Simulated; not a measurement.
# Simulated STM of V(100)-c(2x2)-Mn surface alloy

What would an STM show on V(100)-c(2x2)-Mn surface alloy at several biases?

Main program and level: unnamed code; plane-wave DFT, PBEsol, built-in PAW, in the first sound run; inputs show where later runs differ.

### Step 1. The starting structure

The cell holds 10 atoms: 9 V and 1 Mn. Its edges and angles: a = 4.271 Å, b = 4.271 Å, c = 23.340 Å, α = 90.0°, β = 90.0°, γ = 90.0°. Vacuum lies along c.

### Step 2. Relaxing the slab

The structure is relaxed first, because levels and dipoles at a surface follow the positions of the outer atoms.

input.yaml reads:

```yaml
crystal:
  lattice:
    - [4.2709249584, 0.0, 0.0]
    - [0.0, 4.2709249584, 0.0]
    - [0.0, 0.0, 23.34]
  atoms:
    - { symbol: V, position: [0.0, 0.0, 0.3641816624] }
    - { symbol: V, position: [0.5, 0.5, 0.3641816624] }
    - { symbol: V, position: [0.0, 0.5, 0.4288774636] }
    - { symbol: V, position: [0.5, 0.0, 0.4288774636] }
    - { symbol: V, position: [0.0, 0.0, 0.4935732648] }
    - { symbol: V, position: [0.5, 0.5, 0.4935732648] }
    - { symbol: V, position: [0.0, 0.5, 0.558269066] }
    - { symbol: V, position: [0.5, 0.0, 0.558269066] }
    - { symbol: V, position: [0.0, 0.0, 0.6229648672] }
    - { symbol: Mn, position: [0.5, 0.5, 0.6358183376], spin: 3.5 }
magnetization:
  spin_polarized: true
kpoints:
  mp_grid: { grid: [7, 7, 1] }
hamiltonian:
  xc: pbesol
scf:
  occupations: { method: fermi_dirac, width: 0.1 }
  convergence: { dr2_threshold: 1.0e-08 }
efield:
  axis: 3
  dipole_correction: true
  ramp_position: 0.97
  ramp_width: 0.06
relax:
  f_tol: 0.015
  max_steps: 90
  constraints: [{ sites: [0, 1, 2, 3] }]
output:
  write_potential: true
  write_density: true
  volumetric_format: npy
```

Launch:

```console
dft run input.yaml --threads 4 --pin off --max-ram 6144MiB --backend cpu --events-out ev --progress --plain --runs-dir out
```

Numbers of over 12 decimals in the logs are rounded to 6 here.

Log:

```text
Engine: dft, x86_64-unknown-linux-gnu
Pseudopotentials: kind: paw
Pseudopotential: V, paw, valence charge 13, recommended cutoff 420 eV (normal), V.paw
Pseudopotential: Mn, paw, valence charge 15, recommended cutoff 420 eV (normal), Mn.paw
Functional definition: PBEsol
  exchange = pbesol_x
  correlation = pbesol_c
Crystal: 10 atoms, lattice volume = 425.740 Å³
Basis set: ecut = 420 eV, 8295 PW (Γ), exchange–correlation on 60×60×320 points (8 copies of the dense FFT grid, shifted against one another)
Bands: 82, of which v1, the nominal top of the filled ones, is band 66 counted from 1 (65 counted from 0)
Symmetry: 8 space group operations
k-points: 10 of 49
Non-local potential: V, projectors of the file, l = 0: 3, l = 1: 2, l = 2: 3, l = 3: 1
Non-local potential: Mn, projectors of the file, l = 0: 3, l = 1: 2, l = 2: 3, l = 3: 1
PAW form: soft (Blöchl's): semilocal exchange-correlation on the pseudo side does not see the compensation charge
PAW frozen core: V, regenerated for the run's functional, and the local potential with it (the file was generated under x = pbe(κ = 0.804, μ = 0.219515), c = pbe(β = 0.066725))
PAW frozen core: Mn, regenerated for the run's functional, and the local potential with it (the file was generated under x = pbe(κ = 0.804, μ = 0.219515), c = pbe(β = 0.066725))
PAW one-centre angular grid: V, 590 points (default); XC on 64 Gauss nodes
PAW one-centre angular grid: Mn, 590 points (default); XC on 64 Gauss nodes
Initial density: superposition of atomic densities (neutral atoms: chi_scale 0, normalization atom)
Starting moments: Σ|m| = 3.5 μB on 1 of 10 sites
Initial wavefunctions: pseudopotential atomic-orbital guess
Functional: x = pbesol(κ = 0.804, μ = 0.123457), c = pbesol(β = 0.046)
SCF iter   1: F=—  HF=-29843.831882 eV  |F-HF|=—  |Δ(HF+E_count)|=         —  Δρ=4.70e-2 (↑4.57e-2 ↓4.70e-2)  dr2=2.30e2  dr2_m=9.13e-2  M=3.175 μB ∫|m|=4.209 μB  β_m=1.00  ethr=3.10e-3  p=0.000 e·Å  D=1.70e-7 V/Å  ΔV_dip=-0.00 eV  dr2_dipole=1.27e-3  V_vac-E_F(+/−)=8.73/8.73 eV  ⟨swp⟩=10.2  Hψ=8272  notcnv=0
Mixer restart at iter 1: flushing history
efield: sawtooth ramp at fractional position 0.9700 (set: `efield.ramp_position`, or a place that a band, a saddle search or an elastic batch's reference lends), width 0.0600; the density the first Hamiltonian is built on has a dipole p = 0.000 e·Å; the dipole correction subtracts the counter field D = 1.70e-7 V/Å, which shifts the + side's vacuum level by -0.00 eV against the − side's; the planar-averaged density in the ramp window peaks in size at 3.8e-6 e/Å³
preconditioner: auto → LDOS  [metal: Δε(μ)=0.016 eV  Ē_g=3.486 eV  σ=0.100 eV  W_gap=0.04  n_scr=96 (ndim 8)  ℏωp=13.0 eV  f_vac=0.566  D(μ)=11.80/eV (n_scr^D=96)]
spin=Collinear: LDOS preconditioning applied to the charge; magnetization (m = ρ↑ − ρ↓) channel mixes plain (no charge-response kernel on spin).
SCF iter   2: F=—  HF=-29831.356950 eV  |F-HF|=—  |Δ(HF+E_count)|=    1.25e1  Δρ=2.17e-2 (↑1.98e-2 ↓2.17e-2)  dr2=5.98e1  dr2_m=5.70e-2  M=2.811 μB ∫|m|=4.860 μB  β_m=0.36  ethr=3.10e-3  p=-0.177 e·Å  D=-7.54e-2 V/Å  ΔV_dip=1.76 eV  dr2_dipole=1.24e1  V_vac-E_F(+/−)=6.81/5.04 eV  ⟨swp⟩=5.5  Hψ=4185  notcnv=0
density mixer auto → msr1: a metal under ldos (density of states about μ 3.11 of a free-electron gas's, 96 screened modes)
SCF iter   3: F=—  HF=-29829.396222 eV  |F-HF|=—  |Δ(HF+E_count)|=    1.96e0  Δρ=1.47e-2 (↑1.20e-2 ↓1.47e-2)  dr2=2.22e1  dr2_m=4.74e-2  M=2.889 μB ∫|m|=5.022 μB  β_m=0.55  ethr=3.10e-3  p=-0.077 e·Å  D=-3.28e-2 V/Å  ΔV_dip=0.77 eV  dr2_dipole=7.66e0  V_vac-E_F(+/−)=5.09/4.33 eV  ⟨swp⟩=4.6  Hψ=3106  notcnv=0
SCF iter   4: F=—  HF=-29829.156797 eV  |F-HF|=—  |Δ(HF+E_count)|=   2.39e-1  Δρ=6.98e-3 (↑4.83e-3 ↓6.98e-3)  dr2=3.78e0  dr2_m=1.91e-2  M=3.140 μB ∫|m|=5.059 μB  β_m=0.51  ethr=3.10e-3  p=0.051 e·Å  D=2.16e-2 V/Å  ΔV_dip=-0.50 eV  dr2_dipole=4.11e-4  V_vac-E_F(+/−)=4.06/4.57 eV  ⟨swp⟩=4.7  Hψ=2485  notcnv=0
SCF iter   5: F=—  HF=-29829.025913 eV  |F-HF|=—  |Δ(HF+E_count)|=   1.31e-1  Δρ=2.51e-3 (↑1.73e-3 ↓2.51e-3)  dr2=1.96e-1  dr2_m=6.88e-3  M=3.170 μB ∫|m|=5.174 μB  β_m=0.58  ethr=2.86e-3  p=0.056 e·Å  D=2.39e-2 V/Å  ΔV_dip=-0.56 eV  dr2_dipole=2.31e-2  V_vac-E_F(+/−)=3.56/4.12 eV  ⟨swp⟩=2.8  Hψ=2085  notcnv=0
SCF iter   6: F=—  HF=-29829.027905 eV  |F-HF|=—  |Δ(HF+E_count)|=         —  Δρ=1.68e-3 (↑1.48e-3 ↓1.68e-3)  dr2=2.32e-2  dr2_m=7.45e-3  M=3.198 μB ∫|m|=5.308 μB  β_m=0.58  ethr=1.49e-4  p=0.036 e·Å  D=1.51e-2 V/Å  ΔV_dip=-0.35 eV  dr2_dipole=4.12e-3  V_vac-E_F(+/−)=3.60/3.95 eV  ⟨swp⟩=3.6  Hψ=2727  notcnv=0
SCF iter   7: F=—  HF=-29829.031132 eV  |F-HF|=—  |Δ(HF+E_count)|=   3.23e-3  Δρ=1.42e-3 (↑8.41e-4 ↓1.42e-3)  dr2=4.94e-2  dr2_m=3.66e-3  M=3.197 μB ∫|m|=5.396 μB  β_m=0.79  ethr=1.75e-5  p=0.023 e·Å  D=9.87e-3 V/Å  ΔV_dip=-0.23 eV  dr2_dipole=2.03e-2  V_vac-E_F(+/−)=3.68/3.91 eV  ⟨swp⟩=1.9  Hψ=2154  notcnv=0
SCF iter   8: F=—  HF=-29829.034108 eV  |F-HF|=—  |Δ(HF+E_count)|=   2.98e-3  Δρ=1.21e-3 (↑1.21e-3 ↓8.67e-4)  dr2=1.44e-2  dr2_m=3.74e-3  M=3.205 μB ∫|m|=5.576 μB  β_m=0.63  ethr=1.75e-5  p=0.029 e·Å  D=1.22e-2 V/Å  ΔV_dip=-0.28 eV  dr2_dipole=6.74e-3  V_vac-E_F(+/−)=3.65/3.94 eV  ⟨swp⟩=2.0  Hψ=1977  notcnv=0
SCF iter   9: F=—  HF=-29829.037563 eV  |F-HF|=—  |Δ(HF+E_count)|=   3.45e-3  Δρ=1.34e-3 (↑1.13e-3 ↓1.34e-3)  dr2=4.08e-3  dr2_m=5.31e-3  M=3.198 μB ∫|m|=5.762 μB  β_m=0.52  ethr=1.09e-5  p=0.023 e·Å  D=9.63e-3 V/Å  ΔV_dip=-0.22 eV  dr2_dipole=3.65e-4  V_vac-E_F(+/−)=3.69/3.91 eV  ⟨swp⟩=2.0  Hψ=2161  notcnv=0
SCF iter  10: F=-29829.051191 eV  HF=-29829.068270 eV  |F-HF|=1.71e-2  |Δ(HF+E_count)|=         —  Δρ=4.56e-3 (↑4.52e-3 ↓4.56e-3)  dr2=2.45e-3  dr2_m=8.00e-2  M=3.201 μB ∫|m|=6.434 μB  β_m=0.95  ethr=3.09e-6  p=0.023 e·Å  D=9.70e-3 V/Å  ΔV_dip=-0.23 eV  dr2_dipole=6.99e-5  V_vac-E_F(+/−)=3.68/3.91 eV  ⟨swp⟩=3.1  Hψ=3283  notcnv=0
SCF iter  11: F=—  HF=-29829.091358 eV  |F-HF|=—  |Δ(HF+E_count)|=   2.31e-2  Δρ=5.30e-3 (↑5.13e-3 ↓5.30e-3)  dr2=3.52e-3  dr2_m=1.06e-1  M=3.225 μB ∫|m|=7.077 μB  β_m=0.97  ethr=1.86e-6  p=0.023 e·Å  D=9.83e-3 V/Å  ΔV_dip=-0.23 eV  dr2_dipole=1.43e-4  V_vac-E_F(+/−)=3.69/3.92 eV  ⟨swp⟩=3.5  Hψ=3845  notcnv=0
SCF iter  12: F=—  HF=-29829.093234 eV  |F-HF|=—  |Δ(HF+E_count)|=   1.88e-3  Δρ=5.34e-3 (↑5.11e-3 ↓5.34e-3)  dr2=7.22e-3  dr2_m=1.05e-1  M=3.227 μB ∫|m|=7.135 μB  β_m=0.22  ethr=1.86e-6  p=0.023 e·Å  D=9.76e-3 V/Å  ΔV_dip=-0.23 eV  dr2_dipole=1.61e-4  V_vac-E_F(+/−)=3.69/3.92 eV  ⟨swp⟩=2.0  Hψ=2149  notcnv=0
[...]
preconditioner: auto → LDOS  [metal: Δε(μ)=0.024 eV  Ē_g=2.886 eV  σ=0.100 eV  W_gap=0.06  n_scr=40 (ndim 8)  ℏωp=13.0 eV  f_vac=0.606  D(μ)=11.22/eV (n_scr^D=80)]
spin=Collinear: LDOS preconditioning applied to the charge; magnetization (m = ρ↑ − ρ↓) channel mixes plain (no charge-response kernel on spin).
SCF iter   2: F=—  HF=-29830.106292 eV  |F-HF|=—  |Δ(HF+E_count)|=   9.28e-5  Δρ=3.41e-5 (↑3.41e-5 ↓2.94e-5)  dr2=2.52e-5  dr2_m=1.13e-6  M=1.910 μB ∫|m|=8.035 μB  β_m=0.38  ethr=8.00e-8  p=0.005 e·Å  D=2.30e-3 V/Å  ΔV_dip=-0.05 eV  dr2_dipole=8.65e-7  V_vac-E_F(+/−)=3.84/3.90 eV  ⟨swp⟩=1.8  Hψ=2028  notcnv=0
density mixer auto → msr1: a metal under ldos (density of states about μ 3.07 of a free-electron gas's, 96 screened modes)
SCF iter   3: F=—  HF=-29830.106293 eV  |F-HF|=—  |Δ(HF+E_count)|=   1.03e-6  Δρ=2.49e-5 (↑2.49e-5 ↓2.14e-5)  dr2=2.37e-6  dr2_m=1.73e-6  M=1.909 μB ∫|m|=8.033 μB  β_m=0.69  ethr=1.91e-8  p=0.005 e·Å  D=2.30e-3 V/Å  ΔV_dip=-0.05 eV  dr2_dipole=1.93e-7  V_vac-E_F(+/−)=3.84/3.90 eV  ⟨swp⟩=2.2  Hψ=2154  notcnv=0
SCF iter   4: F=—  HF=-29830.106294 eV  |F-HF|=—  |Δ(HF+E_count)|=   1.23e-6  Δρ=8.74e-6 (↑8.74e-6 ↓7.06e-6)  dr2=8.09e-7  dr2_m=1.63e-7  M=1.909 μB ∫|m|=8.032 μB  β_m=0.79  ethr=1.80e-9  p=0.005 e·Å  D=2.27e-3 V/Å  ΔV_dip=-0.05 eV  dr2_dipole=4.25e-8  V_vac-E_F(+/−)=3.84/3.90 eV  ⟨swp⟩=2.6  Hψ=2416  notcnv=0
SCF iter   5: F=—  HF=-29830.106294 eV  |F-HF|=—  |Δ(HF+E_count)|=   6.26e-8  Δρ=5.13e-6 (↑5.13e-6 ↓4.84e-6)  dr2=2.43e-7  dr2_m=5.48e-8  M=1.908 μB ∫|m|=8.032 μB  β_m=0.80  ethr=6.13e-10  p=0.005 e·Å  D=2.25e-3 V/Å  ΔV_dip=-0.05 eV  dr2_dipole=2.25e-8  V_vac-E_F(+/−)=3.84/3.90 eV  ⟨swp⟩=2.5  Hψ=2414  notcnv=0
SCF iter   6: F=—  HF=-29830.106294 eV  |F-HF|=—  |Δ(HF+E_count)|=   4.35e-9  Δρ=2.97e-6 (↑2.88e-6 ↓2.97e-6)  dr2=2.46e-8  dr2_m=2.99e-8  M=1.908 μB ∫|m|=8.031 μB  β_m=0.89  ethr=1.84e-10  p=0.005 e·Å  D=2.26e-3 V/Å  ΔV_dip=-0.05 eV  dr2_dipole=4.45e-9  V_vac-E_F(+/−)=3.84/3.90 eV  ⟨swp⟩=3.0  Hψ=2747  notcnv=0
SCF iter   7: F=—  HF=-29830.106294 eV  |F-HF|=—  |Δ(HF+E_count)|=   2.40e-8  Δρ=1.68e-6 (↑1.68e-6 ↓1.32e-6)  dr2=3.19e-8  dr2_m=5.04e-9  M=1.908 μB ∫|m|=8.031 μB  β_m=0.83  ethr=1.86e-11  p=0.005 e·Å  D=2.25e-3 V/Å  ΔV_dip=-0.05 eV  dr2_dipole=4.68e-9  V_vac-E_F(+/−)=3.84/3.90 eV  ⟨swp⟩=2.9  Hψ=3446  notcnv=0
SCF iter   8: F=—  HF=-29830.106294 eV  |F-HF|=—  |Δ(HF+E_count)|=  3.27e-11  Δρ=8.51e-7 (↑8.51e-7 ↓8.51e-7)  dr2=9.26e-9  dr2_m=1.18e-9  M=1.908 μB ∫|m|=8.031 μB  β_m=0.78  ethr=1.86e-11  p=0.005 e·Å  D=2.25e-3 V/Å  ΔV_dip=-0.05 eV  dr2_dipole=5.43e-10  V_vac-E_F(+/−)=3.84/3.90 eV  ⟨swp⟩=2.1  Hψ=2380  notcnv=0
SCF iter   9: F=-29830.106294 eV  HF=-29830.106294 eV  |F-HF|=4.78e-9  |Δ(HF+E_count)|=   3.03e-9  Δρ=4.51e-7 (↑4.37e-7 ↓4.51e-7)  dr2=5.26e-9  dr2_m=1.37e-10  M=1.908 μB ∫|m|=8.030 μB  ethr=7.01e-12  p=0.005 e·Å  D=2.25e-3 V/Å  ΔV_dip=-0.05 eV  dr2_dipole=1.44e-10  V_vac-E_F(+/−)=3.84/3.90 eV  ⟨swp⟩=6.8  Hψ=9822  notcnv=0
SCF 8 converged in 9 iterations: F = -29830.106294 eV  dr2 = 5.26e-9
relax step   8: F+E_penalty+E_count = -29830.10629445 eV  Δ(F+E_penalty+E_count) = -1.656e-5 eV  max|allowed force component| = 4.752e-4 eV/Å  Δτ_max = 0.0013 Å  (9 SCF iters, accepted)
NSCF: frozen V_eff on 10 k-points
the band table was solved once a step of the walk had ended and its energy, with any forces and stress, was formed, with the checks that follow a solve (7435 applications of the Hamiltonian). They found nothing against the state; the energy, forces and stress were not computed again (output.eigenvalues in the input reference)
WARN: The output density's exchange-correlation potential varies sharply where the density is thin. Do not read a vacuum level from v_tot or v_xc, or from such a field of the output density. On a cell that repeats whose density bears no net charge and no dipole along the vacuum's axis use v_es (v_loc + v_h of the components); under efield.dipole_correction with no amplitude use v_es + v_field, which holds any externa [...]
SCF converged after 9 iterations
Magnetization: 1.9081 μB (66.9540 up, 65.0460 down)
Absolute magnetization: 8.0787 μB (∫|ρ↑−ρ↓|, with the PAW one-centre terms)
Spin contamination: 1.9074 ħ² per cell (⟨S²⟩ above its minimum at these occupations)
Per-site moments (μB) at R_I (Å): [(1.289026, 1.078851), (-1.305949, 1.078851), (-0.00226695, 1.046378), (-0.00226695, 1.046378), (-0.263269, 1.061262), (0.257333, 1.046378), (-0.420944, 0.999342), (-0.420944, 0.999342), (0.616284, 1.017678), (2.083890, 0.999342)]
Free energy (F): -29830.106294 eV
Harris-Foulkes:  -29830.106294 eV  (|F-HF|=4.78e-9)
Internal energy: -29829.720109 eV  (E = F + TS)
E sigma→0 (E₀):  -29829.913202 eV
Entropy (-TS):   -0.386185 eV (-38.619 meV/atom)
Fermi energy:    2.710836 eV
Dipole field:    D = 0.002266 V/Å  (p = 0.005331 e·Å, saw-weighted, corrected)
Work function:   Φ+ = 3.8430 eV   Φ− = 3.8959 eV
Levels:          The Fermi level and band energies are counted from a zero that moves with the ramp; work functions are not
--- Per-component energies (eV) ---
  E_band       = -3347.415888
  E_kinetic    = 3320.778713
  E_local      = -173386.687622  (includes V_loc(G=0)·N_el)
  E_nonlocal   = -142.920093
  E_hartree    = 85279.308068
  E_xc         = -1269.481745
  E_vxc        = -1617.192985  (∫ρ·V_xc dr)
  E_paw        = -11051.918040  (= ΣΔE_a)
  E_vpaw       = -2080.073099  (= ΣTr[D̂ρ^β])
  E_aug_tail   = 0.002330  (compensation charges beyond the density's cutoff)
  E_efield     = 0.000006  (sawtooth field / dipole correction)
  E_vefield    = 0.070578  (∫n·V_field dr)
  E_ewald      = 67419.681512
  E_core_change = 1.516762  (= ΣΔE_core)
  E_smearing   = -0.386185  (= −TS)
  E_closure    = 0.000000  (closes the sum)
  Σ components = -29830.106294   (vs F -29830.106294, Δ=0.00e0)
--- Forces (eV/Å), atoms counted from 1 ---
  atom   1  V     -0.00000000     0.00000000     1.18141560
  atom   2  V     -0.00000000     0.00000000     1.24033820
  atom   3  V      0.00000000     0.00000000    -1.21094258
  atom   4  V     -0.00000000     0.00000000    -1.21094258
  atom   5  V     -0.00000000     0.00000000    -0.00047518
  atom   6  V      0.00000000     0.00000000     0.00038670
  atom   7  V      0.00000000     0.00000000     0.00006032
  atom   8  V      0.00000000     0.00000000     0.00006032
  atom   9  V      0.00000000     0.00000000     0.00019106
  atom  10  Mn    -0.00000000     0.00000000    -0.00013108
  max |Σ_I F_I| component: 3.92e-5 eV/Å
--- Band table (eV; the first three rows and the last of 20) ---
  k-point 0 ↑: bands = [... 62 lower, 2.3176, 2.6018, 2.6018, 2.6903, 3.0546, 3.0546, 3.1554, 3.2108, ... 12 higher]
  k-point 1 ↑: bands = [... 62 lower, 2.2806, 2.5010, 2.5615, 2.6590, 2.7506, 2.8966, 3.0776, 3.1051, ... 12 higher]
  k-point 2 ↑: bands = [... 62 lower, 2.1331, 2.1720, 2.3157, 2.3192, 2.5428, 2.7991, 2.8546, 3.0020, ... 12 higher]
  k-point 9 ↓: bands = [... 62 lower, 2.3785, 2.4321, 2.6458, 2.7290, 3.0754, 3.1051, 3.1974, 3.5046, ... 12 higher]
--- Relaxed structure (8 steps of the walk, 8 accepted, 0 SCFs on fresh bases) ---
  F+E_penalty+E_count = -29830.10629445 eV   max|allowed force component| = 4.752e-4 eV/Å
  atoms:
    - { symbol: V, position: [0.0, 0.0, 0.3641816624] }
    - { symbol: V, position: [0.500000, 0.500000, 0.3641816624] }
    - { symbol: V, position: [0.0, 0.500000, 0.4288774636] }
    - { symbol: V, position: [0.500000, 0.0, 0.4288774636] }
    - { symbol: V, position: [0, 0.0, 0.490355] }
    - { symbol: V, position: [0.500000, 0.500000, 0.487538] }
    - { symbol: V, position: [0, 0.500000, 0.553893] }
    - { symbol: V, position: [0.500000, 0.0, 0.553893] }
    - { symbol: V, position: [0, 0.0, 0.606826] }
    - { symbol: Mn, position: [0.500000, 0.500000, 0.602912] }
```

The job ended after 77 s (4 threads of AMD EPYC 9R45 (Zen 5), shared host; peak memory 1.4 GiB).

The steps of the relaxation:

| step | energy less that of the first step (eV) | largest force component (eV/Å) |
| --- | --- | --- |
| 1 | 0.0000 | 1.7077 |
| 2 | -0.4151 | 1.3965 |
| 3 | -0.6996 | 1.0233 |
| 4 | -0.8780 | 0.4783 |
| 5 | -0.9507 | 0.1382 |
| 6 | -0.9534 | 0.0302 |
| 7 | -0.9535 | 0.0165 |
| 8 | -0.9535 | 0.0005 |

The run keeps the 8 symmetry operations that it works with, so distortions that break them were not tested.

The atoms that moved most (Å):

| atom | dx | dy | dz | length |
| --- | --- | --- | --- | --- |
| Mn10 | 0.000 | 0.000 | -0.768 | 0.768 |
| V9 | 0.000 | 0.000 | -0.377 | 0.377 |
| V6 | 0.000 | 0.000 | -0.141 | 0.141 |
| V7 | 0.000 | 0.000 | -0.102 | 0.102 |
| V8 | 0.000 | 0.000 | -0.102 | 0.102 |
| V5 | 0.000 | 0.000 | -0.075 | 0.075 |

Final coordinates:

```cif
data_structure
_symmetry_space_group_name_H-M 'P 1'
_symmetry_Int_Tables_number 1
_cell_length_a 4.2709
_cell_length_b 4.2709
_cell_length_c 23.3400
_cell_angle_alpha 90.000
_cell_angle_beta 90.000
_cell_angle_gamma 90.000
_cell_volume 425.74
loop_
_atom_site_label
_atom_site_type_symbol
_atom_site_fract_x
_atom_site_fract_y
_atom_site_fract_z
_atom_site_occupancy
V1 V 0.00000 0.00000 0.36418 1
V2 V 0.50000 0.50000 0.36418 1
V3 V 0.00000 0.50000 0.42888 1
V4 V 0.50000 0.00000 0.42888 1
V5 V 0.00000 0.00000 0.49035 1
V6 V 0.50000 0.50000 0.48754 1
V7 V 0.00000 0.50000 0.55389 1
V8 V 0.50000 0.00000 0.55389 1
V9 V 0.00000 0.00000 0.60683 1
Mn10 Mn 0.50000 0.50000 0.60291 1
```

Numbers from this step:

```
energy at zero smearing        : -29829.9132 eV
total moment                   : 1.908 μB
work function, upper face      : 3.843 eV
work function, lower face      : 3.896 eV
dipole along the normal        : 0.005331 e·Å
step between the vacuum levels : -0.05289 eV
```

Site moment by atom:

| atom | site moment (μB) |
| --- | --- |
| V1 | 1.29 |
| V2 | -1.31 |
| V3 | 0.00 |
| V4 | 0.00 |
| V5 | -0.26 |
| V6 | 0.26 |
| V7 | -0.42 |
| V8 | -0.42 |
| V9 | 0.62 |
| Mn10 | 2.08 |

The relaxation took 8 steps and lowered the energy by 0.95 eV; the largest force on the free atoms ends at 4.7e-4 eV/Å.

The work function of the upper face is 3.84 eV.

[end of part 1 of 3]

[Logs are printed without paths, hosts, clocks, repeated set-up lines and the standing remarks that a program may print on its own settings, such as how far it seeks lower states.]

[Hosts, paths, dates, database ids (printed as entryN), source tags and the programs' standing remarks are cut or masked in the printed files.]
